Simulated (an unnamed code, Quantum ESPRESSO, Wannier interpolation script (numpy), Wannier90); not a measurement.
# Berry curvature and Hall response of free-standing square V monolayer, spacing 3.216 A

Aim: the intrinsic anomalous Hall and Nernst conductivities of free-standing square V monolayer, spacing 3.216 A, and how far they are converged.

Method: PBE, plane waves, spinors with spin–orbit coupling; Wannier interpolation on the unnamed code's states.

**1. The starting structure**

The cell holds 1 atom: 1 V. Its edges and angles: a = 3.216 Å, b = 3.216 Å, c = 14.000 Å, α = 90.0°, β = 90.0°, γ = 90.0°. model lattice. Vacuum lies along c.

 

**2. SCF on spinors**

Without spin–orbit coupling the anomalous Hall conductivity of a collinear magnet vanishes, so the run uses two-component states. It also sets the energy scale for the windows of the Wannier step. With the coupling on, the direction of the moments lowers the symmetry and decides which components may be finite. A path through the zone is solved too, as a test for the model.

Starting order: parallel moments, majority spin along (0.00, 0.00, 1.00).

input.yaml reads:

```yaml
crystal:
  lattice:
    - [3.216, 0.0, 0.0]
    - [0.0, 3.216, 0.0]
    - [0.0, 0.0, 14.0]
  atoms:
    - { symbol: V, position: [0.0, 0.0, 0.5], spin: 1.5, spin_axis: [0.0, 0.0, 1.0] }
kpoints:
  mp_grid: { grid: [7, 7, 1] }
  band_path:
    path: [[0.0, 0.0, 0.0], [0.0, 0.5, 0.0], [0.5, 0.5, 0.0], [0.0, 0.0, 0.0]]
    npoints: 15
scf:
  occupations: { method: fermi_dirac, width: 0.05 }
  n_extra_bands: 15
  max_iter: 120
hamiltonian:
  xc: pbe
  pseudopotentials: { kind: nc_fr }
magnetization:
  noncollinear: true
  spin_orbit: true
basis:
  ecutwfc: "600 eV"
output:
  write_bands: true
  eigenvalues: true
checkpoint:
  write: ck
```

Started as:

```console
$ dft run input.yaml --threads 2 --pin off --max-ram 6144MiB --backend cpu --events-out ev --progress --plain --runs-dir out
```

Numbers of over 12 decimals in the logs are rounded to 6 here.

Output:

```text
Warning: basis.ecutwfc = 600 eV is below the records' recommended 1142.878222 eV, and the density's cutoff is lower with it unless basis.ecutrho_ratio is high enough to keep the records' density cutoff: compare with a run at a higher cutoff
Warning: basis.ecutrho_ratio 4 (ecutrho = 2400 eV, dense FFT grid 27×27×120): the grid does not resolve the core-correction charge of V (measure 0.19 e/Å^2.5); warned from 0.08. The energy and each atom's force then go with where the atoms sit on the grid: [figures from the program's tests cut] If this deck is also warned that a cutoff or its ratio is below what is recommended, mend that before anything below. First try basis.xc_grid, which is 1 on this run (the dense grid itself), where it is not refused (2, then 3). Above 1 the core-correction charge is laid on the exchange–correlation grid, and this warning is never given, whether or not the level is enough: [rest of the remark cut]
scf.n_extra_bands = 15 over 13 filled bands (N_el = 13.0): the run solves 28 bands
Engine: dft, aarch64-unknown-linux-gnu
Pseudopotentials: kind: nc_fr
Pseudopotential: V, nc_fr, valence charge 13, recommended cutoff 1142.878222 eV (normal), V.nc_fr.paw (PseudoDojo's, or run here from an input of PseudoDojo's: the run reads no file of this project's for it)
Functional definition: PBE
  parameter kappa = 0.804
  parameter beta = 0.066725
  exchange = pbe_x(kappa = kappa, mu = beta*pi^2/3)
  correlation = pbe_c(beta = beta)
Crystal: 1 atoms, lattice volume = 144.797 Å³
Basis set: ecut = 600 eV, 4871 PW (Γ)
Bands: 28, of which v1, the nominal top of the filled ones, is band 13 counted from 1 (12 counted from 0)
Symmetry: 8 space group operations + 8 with time reversal
Magnetic group: BNS 123.345 (UNI 1005), of the structure as read, at distance tolerance 5.3e-5 Å
k-points: 10 of 49 (time reversal used)
Projection manifold: j_resolved (fully-relativistic pseudo-atomic orbitals)
Non-local potential: V, projectors of the file, l = 0: 2, l = 1: 4, l = 2: 4
Initial density: superposition of atomic densities (neutral atoms: chi_scale 0, normalization atom)
Starting moments: Σ|m| = 1.5 μB on 1 of 1 site
Initial wavefunctions: pseudopotential atomic-orbital guess
Functional: x = pbe(κ = 0.804, μ = 0.219515), c = pbe(β = 0.066725)
SCF iter   1: F=—  HF=-2000.529292 eV  |F-HF|=—  |Δ(HF+E_count)|=         —  Δρ=3.88e-2  dr2=6.72e-1  dr2_m=4.99e-1  ethr=3.10e-3  |M|=2.64e0 ∫|m|=2.64e0 μB  |m|>n=1.9e-1 m-floor=1.9e-1 τ_xc=0.0e0 mc-row=1.9e-1  β_m=1.00  ⟨swp⟩=10.0  Hψ=2042  notcnv=0  defer=13
preconditioner: auto → none  [metal: Δε(μ)=0.067 eV  Ē_g=4.305 eV  σ=0.050 eV  W_gap=0.32  n_scr=8 (ndim 8)  ℏωp=6.9 eV  f_vac=0.640  D(μ)=4.17/eV (n_scr^D=30)  sad-step TF]
SCF iter   2: F=—  HF=-2001.021856 eV  |F-HF|=—  |Δ(HF+E_count)|=   4.93e-1  Δρ=3.70e-2  dr2=4.29e-1  dr2_m=4.53e-1  ethr=3.10e-3  |M|=3.54e0 ∫|m|=3.54e0 μB  |m|>n=1.5e-1 m-floor=1.5e-1 τ_xc=2.1e-3 mc-row=1.5e-1 uncertified=74  β_m=1.00  ⟨swp⟩=3.0  Hψ=570  notcnv=0  defer=45
SCF iter   3: F=—  HF=-2001.159760 eV  |F-HF|=—  |Δ(HF+E_count)|=   1.38e-1  Δρ=2.01e-2  dr2=2.04e-1  dr2_m=4.26e-2  ethr=3.10e-3  |M|=3.88e0 ∫|m|=3.88e0 μB  |m|>n=1.5e-1 m-floor=1.5e-1 τ_xc=3.5e-3 mc-row=1.5e-1 uncertified=122  β_m=1.00  ⟨swp⟩=2.8  Hψ=395  notcnv=0  defer=46
SCF iter   4: F=—  HF=-2001.171472 eV  |F-HF|=—  |Δ(HF+E_count)|=   1.17e-2  Δρ=9.88e-3  dr2=7.96e-2  dr2_m=2.66e-2  ethr=1.57e-3  |M|=3.85e0 ∫|m|=3.85e0 μB  |m|>n=1.6e-1 m-floor=1.6e-1 τ_xc=4.1e-3 mc-row=1.6e-1 uncertified=706  β_m=0.30  ⟨swp⟩=2.3  Hψ=457  notcnv=0  defer=51
SCF iter   5: F=—  HF=-2001.204323 eV  |F-HF|=—  |Δ(HF+E_count)|=   3.29e-2  Δρ=1.16e-2  dr2=2.32e-1  dr2_m=3.54e-2  ethr=6.12e-4  |M|=4.07e0 ∫|m|=4.07e0 μB  |m|>n=1.1e-1 m-floor=1.4e-1 τ_xc=4.5e-3 mc-row=1.4e-1 uncertified=2272  β_m=1.00  ⟨swp⟩=3.1  Hψ=570  notcnv=0  defer=60
SCF iter   6: F=—  HF=-2001.175375 eV  |F-HF|=—  |Δ(HF+E_count)|=   2.89e-2  Δρ=7.13e-3  dr2=2.27e-2  dr2_m=1.46e-2  ethr=6.12e-4  |M|=4.02e0 ∫|m|=4.02e0 μB  |m|>n=8.0e-2 m-floor=8.0e-2 τ_xc=5.1e-3 mc-row=8.0e-2 uncertified=712  β_m=0.30  ⟨swp⟩=3.1  Hψ=428  notcnv=0  defer=60
SCF iter   7: F=—  HF=-2001.174944 eV  |F-HF|=—  |Δ(HF+E_count)|=   4.31e-4  Δρ=5.96e-3  dr2=4.61e-3  dr2_m=1.18e-2  ethr=1.75e-4  |M|=4.00e0 ∫|m|=4.00e0 μB  |m|>n=8.2e-2 m-floor=8.3e-2 τ_xc=5.5e-3 mc-row=8.3e-2 uncertified=112  β_m=0.30  ⟨swp⟩=2.2  Hψ=346  notcnv=0  defer=58
SCF iter   8: F=—  HF=-2001.185776 eV  |F-HF|=—  |Δ(HF+E_count)|=   1.08e-2  Δρ=9.50e-3  dr2=3.88e-2  dr2_m=1.11e-2  ethr=3.55e-5  |M|=3.98e0 ∫|m|=3.98e0 μB  |m|>n=5.5e-2 m-floor=5.6e-2 τ_xc=6.4e-3 mc-row=5.6e-2 uncertified=7216  β_m=0.30  ⟨swp⟩=2.0  Hψ=472  notcnv=0  defer=58
SCF iter   9: F=—  HF=-2001.179086 eV  |F-HF|=—  |Δ(HF+E_count)|=   6.69e-3  Δρ=3.18e-3  dr2=4.33e-3  dr2_m=3.37e-3  ethr=3.55e-5  |M|=3.99e0 ∫|m|=3.99e0 μB  |m|>n=6.7e-2 m-floor=1.2e-1 τ_xc=7.0e-3 mc-row=1.2e-1 uncertified=16968  β_m=1.00  ⟨swp⟩=2.0  Hψ=506  notcnv=0  defer=58
SCF iter  10: F=—  HF=-2001.180492 eV  |F-HF|=—  |Δ(HF+E_count)|=   1.41e-3  Δρ=2.25e-3  dr2=2.61e-3  dr2_m=1.12e-3  ethr=3.33e-5  |M|=3.99e0 ∫|m|=3.99e0 μB  |m|>n=1.2e-2 m-floor=1.2e-2 τ_xc=9.8e-3 mc-row=1.2e-2 uncertified=8868  β_m=1.00  ⟨swp⟩=2.4  Hψ=376  notcnv=0  defer=58
[...]
SCF iter  12: F=—  HF=-2001.181423 eV  |F-HF|=—  |Δ(HF+E_count)|=   2.95e-4  Δρ=2.33e-3  dr2=1.55e-3  dr2_m=2.76e-4  ethr=1.39e-5  |M|=4.02e0 ∫|m|=4.02e0 μB  |m|>n=1.2e-2 m-floor=1.2e-2 τ_xc=8.2e-3 mc-row=1.2e-2 uncertified=17552  β_m=0.30  ⟨swp⟩=2.5  Hψ=365  notcnv=0  defer=58
SCF iter  13: F=—  HF=-2001.181657 eV  |F-HF|=—  |Δ(HF+E_count)|=   2.34e-4  Δρ=2.58e-3  dr2=3.16e-3  dr2_m=2.94e-4  ethr=1.19e-5  |M|=4.01e0 ∫|m|=4.01e0 μB  |m|>n=4.2e-2 m-floor=7.4e-2 τ_xc=8.9e-3 mc-row=7.4e-2 uncertified=14760  β_m=0.30  ⟨swp⟩=1.0  Hψ=222  notcnv=0  defer=58
Mixer restart at iter 13: flushing history
spin-set hold released at iteration 13 (site moments contracting): the magnetisation degrees of freedom join the quasi-Newton model from the next iteration; the mixer history was flushed
SCF iter  14: F=—  HF=-2001.181391 eV  |F-HF|=—  |Δ(HF+E_count)|=   2.65e-4  Δρ=1.66e-3  dr2=1.03e-3  dr2_m=3.52e-4  ethr=1.19e-5  |M|=4.04e0 ∫|m|=4.04e0 μB  |m|>n=8.1e-2 m-floor=8.3e-2 τ_xc=9.3e-3 mc-row=8.3e-2 uncertified=12020  β_m=0.28  ⟨swp⟩=2.9  Hψ=350  notcnv=0  defer=58
SCF iter  15: F=—  HF=-2001.181330 eV  |F-HF|=—  |Δ(HF+E_count)|=   6.07e-5  Δρ=1.26e-3  dr2=2.86e-4  dr2_m=7.72e-5  ethr=7.89e-6  |M|=4.03e0 ∫|m|=4.03e0 μB  |m|>n=6.4e-2 m-floor=6.5e-2 τ_xc=9.7e-3 mc-row=6.5e-2 uncertified=11528  β_m=0.31  ⟨swp⟩=2.0  Hψ=245  notcnv=0  defer=58
SCF iter  16: F=—  HF=-2001.181408 eV  |F-HF|=—  |Δ(HF+E_count)|=   7.71e-5  Δρ=5.95e-4  dr2=6.54e-5  dr2_m=3.01e-5  ethr=2.20e-6  |M|=4.03e0 ∫|m|=4.03e0 μB  |m|>n=2.3e-2 m-floor=2.4e-2 τ_xc=1.1e-2 mc-row=2.4e-2 uncertified=8164  β_m=0.46  ⟨swp⟩=1.3  Hψ=228  notcnv=0  defer=58
SCF iter  17: F=—  HF=-2001.181280 eV  |F-HF|=—  |Δ(HF+E_count)|=   1.27e-4  Δρ=1.22e-4  dr2=1.73e-6  dr2_m=5.11e-6  ethr=5.03e-7  |M|=4.04e0 ∫|m|=4.04e0 μB  |m|>n=1.2e-2 m-floor=1.2e-2 τ_xc=1.2e-2 mc-row=1.2e-2 uncertified=4152  β_m=0.73  ⟨swp⟩=2.2  Hψ=353  notcnv=0  defer=58
SCF iter  18: F=—  HF=-2001.181292 eV  |F-HF|=—  |Δ(HF+E_count)|=   1.17e-5  Δρ=5.54e-5  dr2=9.11e-7  dr2_m=1.03e-6  ethr=1.33e-8  |M|=4.04e0 ∫|m|=4.04e0 μB  |m|>n=1.2e-2 m-floor=1.3e-2 τ_xc=1.3e-2 mc-row=1.3e-2 uncertified=3468  β_m=0.87  ⟨swp⟩=2.8  Hψ=407  notcnv=0  defer=58
SCF iter  19: F=—  HF=-2001.181293 eV  |F-HF|=—  |Δ(HF+E_count)|=   9.37e-7  Δρ=1.52e-5  dr2=1.62e-7  dr2_m=7.40e-8  ethr=7.01e-9  |M|=4.04e0 ∫|m|=4.04e0 μB  |m|>n=1.2e-2 m-floor=1.3e-2 τ_xc=1.4e-2 mc-row=1.3e-2 uncertified=3192  β_m=0.91  ⟨swp⟩=2.1  Hψ=357  notcnv=0  defer=58
SCF iter  20: F=-2001.181293 eV  HF=-2001.181293 eV  |F-HF|=5.84e-10  |Δ(HF+E_count)|=   1.71e-8  Δρ=1.67e-6  dr2=1.58e-9  dr2_m=1.28e-9  ethr=7.69e-10  |M|=4.04e0 ∫|m|=4.04e0 μB  |m|>n=1.2e-2 m-floor=1.3e-2 τ_xc=1.4e-2 mc-row=1.3e-2 uncertified=3168  ⟨swp⟩=13.0  Hψ=1641  notcnv=0
SCF 1 converged in 20 iterations: F = -2001.181293 eV  dr2 = 1.58e-9
NSCF: frozen V_eff on 46 k-points
SCF converged after 20 iterations
Magnetization: |M| = 4.0423 μB,  M = (-0.0000, -0.0000, +4.0423) μB
Absolute magnetization: 4.0423 μB (∫|m|)
  site 0: m = (-0.0000, +0.0000, +3.3066) μB, |m| = 3.3066 μB  (R = 1.33 Å)
Free energy (F): -2001.181293 eV
Harris-Foulkes:  -2001.181293 eV  (|F-HF|=5.84e-10)
Internal energy: -2001.154104 eV  (E = F + TS)
E sigma→0 (E₀):  -2001.167698 eV
Entropy (-TS):   -0.027189 eV (-27.189 meV/atom)
Fermi energy:    -1.901853 eV
--- Per-component energies (eV) ---
  E_band       = -389.081407
  E_kinetic    = 824.836289
  E_local      = -4644.736413  (includes V_loc(G=0)·N_el)
  E_nonlocal   = 15.201125
  E_hartree    = 1863.184939
  E_xc         = -308.756643
  E_vxc        = -310.754637  (∫ρ·V_xc dr)
  E_ewald      = 249.116598
  E_smearing   = -0.027189  (= −TS)
  E_closure    = -0.000000  (closes the sum)
  Σ components = -2001.181293   (vs F -2001.181293, Δ=0.00e0)
--- Band table (eV; the first three rows and the last of 10) ---
  k-point 0: bands = [... 9 lower, -4.2377, -3.5574, -2.7173, -1.6879, -1.6630, -1.4464, -1.3455, -0.6732, ... 11 higher]
  k-point 1: bands = [... 9 lower, -3.9071, -3.4277, -2.6196, -2.1564, -1.6297, -1.4791, -0.7677, -0.5601, ... 11 higher]
  k-point 2: bands = [... 9 lower, -3.0467, -2.9814, -2.6129, -2.4165, -1.7675, -1.5901, -0.3462, -0.2151, ... 11 higher]
  k-point 9: bands = [... 9 lower, -2.5620, -2.4812, -1.9832, -1.3269, -1.3204, 0.1661, 0.1815, 0.2787, ... 11 higher]
```

Elapsed: 31 s, on 2 threads of Arm Neoverse V1, shared host; peak memory 0.58 GiB.

Numbers from this step:

- Fermi energy: -1.902 eV
- magnetization: 4.042 μB

Spin moment about the atom, smooth weight 0.5 Å wide by atom:

```tsv
atom	x (μB)	y (μB)	z (μB)	size
V1	0.00	0.00	2.75	2.75
```

The run ends ferromagnetic, in the typed pattern.

The cutoff lies under the one recommended for these potentials, to save time; total energies need not be converged at it.

**3. The Wannier set**

Hall sums need up to millions of k-points, far too many to solve directly. Wannier functions carry the Hamiltonian from a coarse mesh to any point. States in the frozen window are kept exactly on the mesh, and the wide outer window gives the s and p orbitals states to project on.

Trial orbitals: V 4s, V 4p and V 3d (18 spinor functions). The windows are counted from the Fermi energy of the run before: outer to 38.0 eV above it, frozen to 3.0 eV.

input.yaml, the sections that differ from step 2:

```yaml
kpoints:
  mp_grid: { grid: [7, 7, 1] }
checkpoint:
  read: ck
  post_process_only: true
output:
  wannier:
    kmesh: [4, 4, 1]
    projections:
      - { species: V, l: s, shell: 4 }
      - { species: V, l: p, shell: 4 }
      - { species: V, l: d, shell: 3 }
    seedname: w
    disentanglement: { window: [-5.96, 36.1], frozen_window: [-5.96, 1.1] }
# crystal, scf, hamiltonian, magnetization, basis: as in step 2
```

Output:

```text
[...]
V: the file doesn't list 4p, so it is added from the neutral free atom
[...]
Crystal: 1 atoms, lattice volume = 144.797 Å³
Basis set: ecut = 600 eV, 4871 PW (Γ)
Bands: 28, of which v1, the nominal top of the filled ones, is band 13 counted from 1 (12 counted from 0)
Symmetry: 8 space group operations + 8 with time reversal
[...]
k-points: 10 of 49 (time reversal used)
Projection manifold: j_resolved (fully-relativistic pseudo-atomic orbitals)
[...]
Stability of the state it starts from, as read at its close in the noncollinear treatment: not read negative (Ritz values of 1 − χ₀K, real part plus size of imaginary part, from 0.38 to 0.84, by its mixing steps under the symmetry group of the SCF that read it)
Starting moments: Σ|m| = 1.5 μB on 1 of 1 site; this step starts from the density that it was given
[...]
NSCF: frozen V_eff on 10 k-points
SCF 1: post-processed at a frozen density
[...]
the Wannier pass solved 8 of the 16 points of its mesh, and has the states at the others by symmetry: states obtained by the crystal's operations at points that were solved too leave a residual of 1.76e-13 eV (read by the count's bands and the next), within 3.33e-5 eV
[...]
post-processed at a frozen density (a non-self-consistent diagonalisation pass)
Frozen density: held to its close (this run's Kohn–Sham map moves it by 0.947 times the closing residual that it is held to, a close tighter than 2.5e-8 e/Å³ being held as that figure; up to 4 times is held)
Magnetization: |M| = 4.0423 μB,  M = (-0.0000, +0.0000, +4.0423) μB
Absolute magnetization: 4.0423 μB (∫|m|)
  site 0: m = (-0.0000, +0.0000, +3.3066) μB, |m| = 3.3066 μB  (R = 1.33 Å)
Free energy (F): -2001.181293 eV
[...]
Internal energy: -2001.154104 eV  (E = F + TS)
E sigma→0 (E₀):  -2001.167698 eV
Entropy (-TS):   -0.027189 eV (-27.189 meV/atom)
Fermi energy:    -1.901853 eV
[...]
--- Band table (eV; the first three rows and the last of 10) ---
  k-point 0: bands = [... 9 lower, -4.2377, -3.5574, -2.7173, -1.6879, -1.6630, -1.4464, -1.3455, -0.6732, ... 11 higher]
  k-point 1: bands = [... 9 lower, -3.9071, -3.4277, -2.6196, -2.1564, -1.6297, -1.4791, -0.7677, -0.5601, ... 11 higher]
  k-point 2: bands = [... 9 lower, -3.0467, -2.9814, -2.6129, -2.4165, -1.7675, -1.5901, -0.3462, -0.2151, ... 11 higher]
  k-point 9: bands = [... 9 lower, -2.5620, -2.4812, -1.9832, -1.3269, -1.3204, 0.1661, 0.1815, 0.2787, ... 11 higher]
```

Elapsed: 3.3 min, on 2 threads; peak memory 1.5 GiB; 6.4 min of CPU time.

The run wrote the overlaps, projections and energies for the next step.

[end of part 1 of 2]

[Logs and program files are shortened in this print: banners, set-up blocks, solver, clock and traceback lines can be left out without a mark of their own.]

[Logs are printed without paths, hosts, clocks, repeated set-up lines and the standing remarks that a program may print on its own settings, such as how far it seeks lower states.]

[Hosts, paths, dates, database ids (printed as entryN), source tags and the programs' standing remarks are cut or masked in the printed files.]

[Where a cell is said to come from a database of computed structures, the database is the Materials Project.]

[Lattice constants of own cells that a recipe calls measured were typed without a cited source.]

[This study's Quantum ESPRESSO runs used version 7.5.]
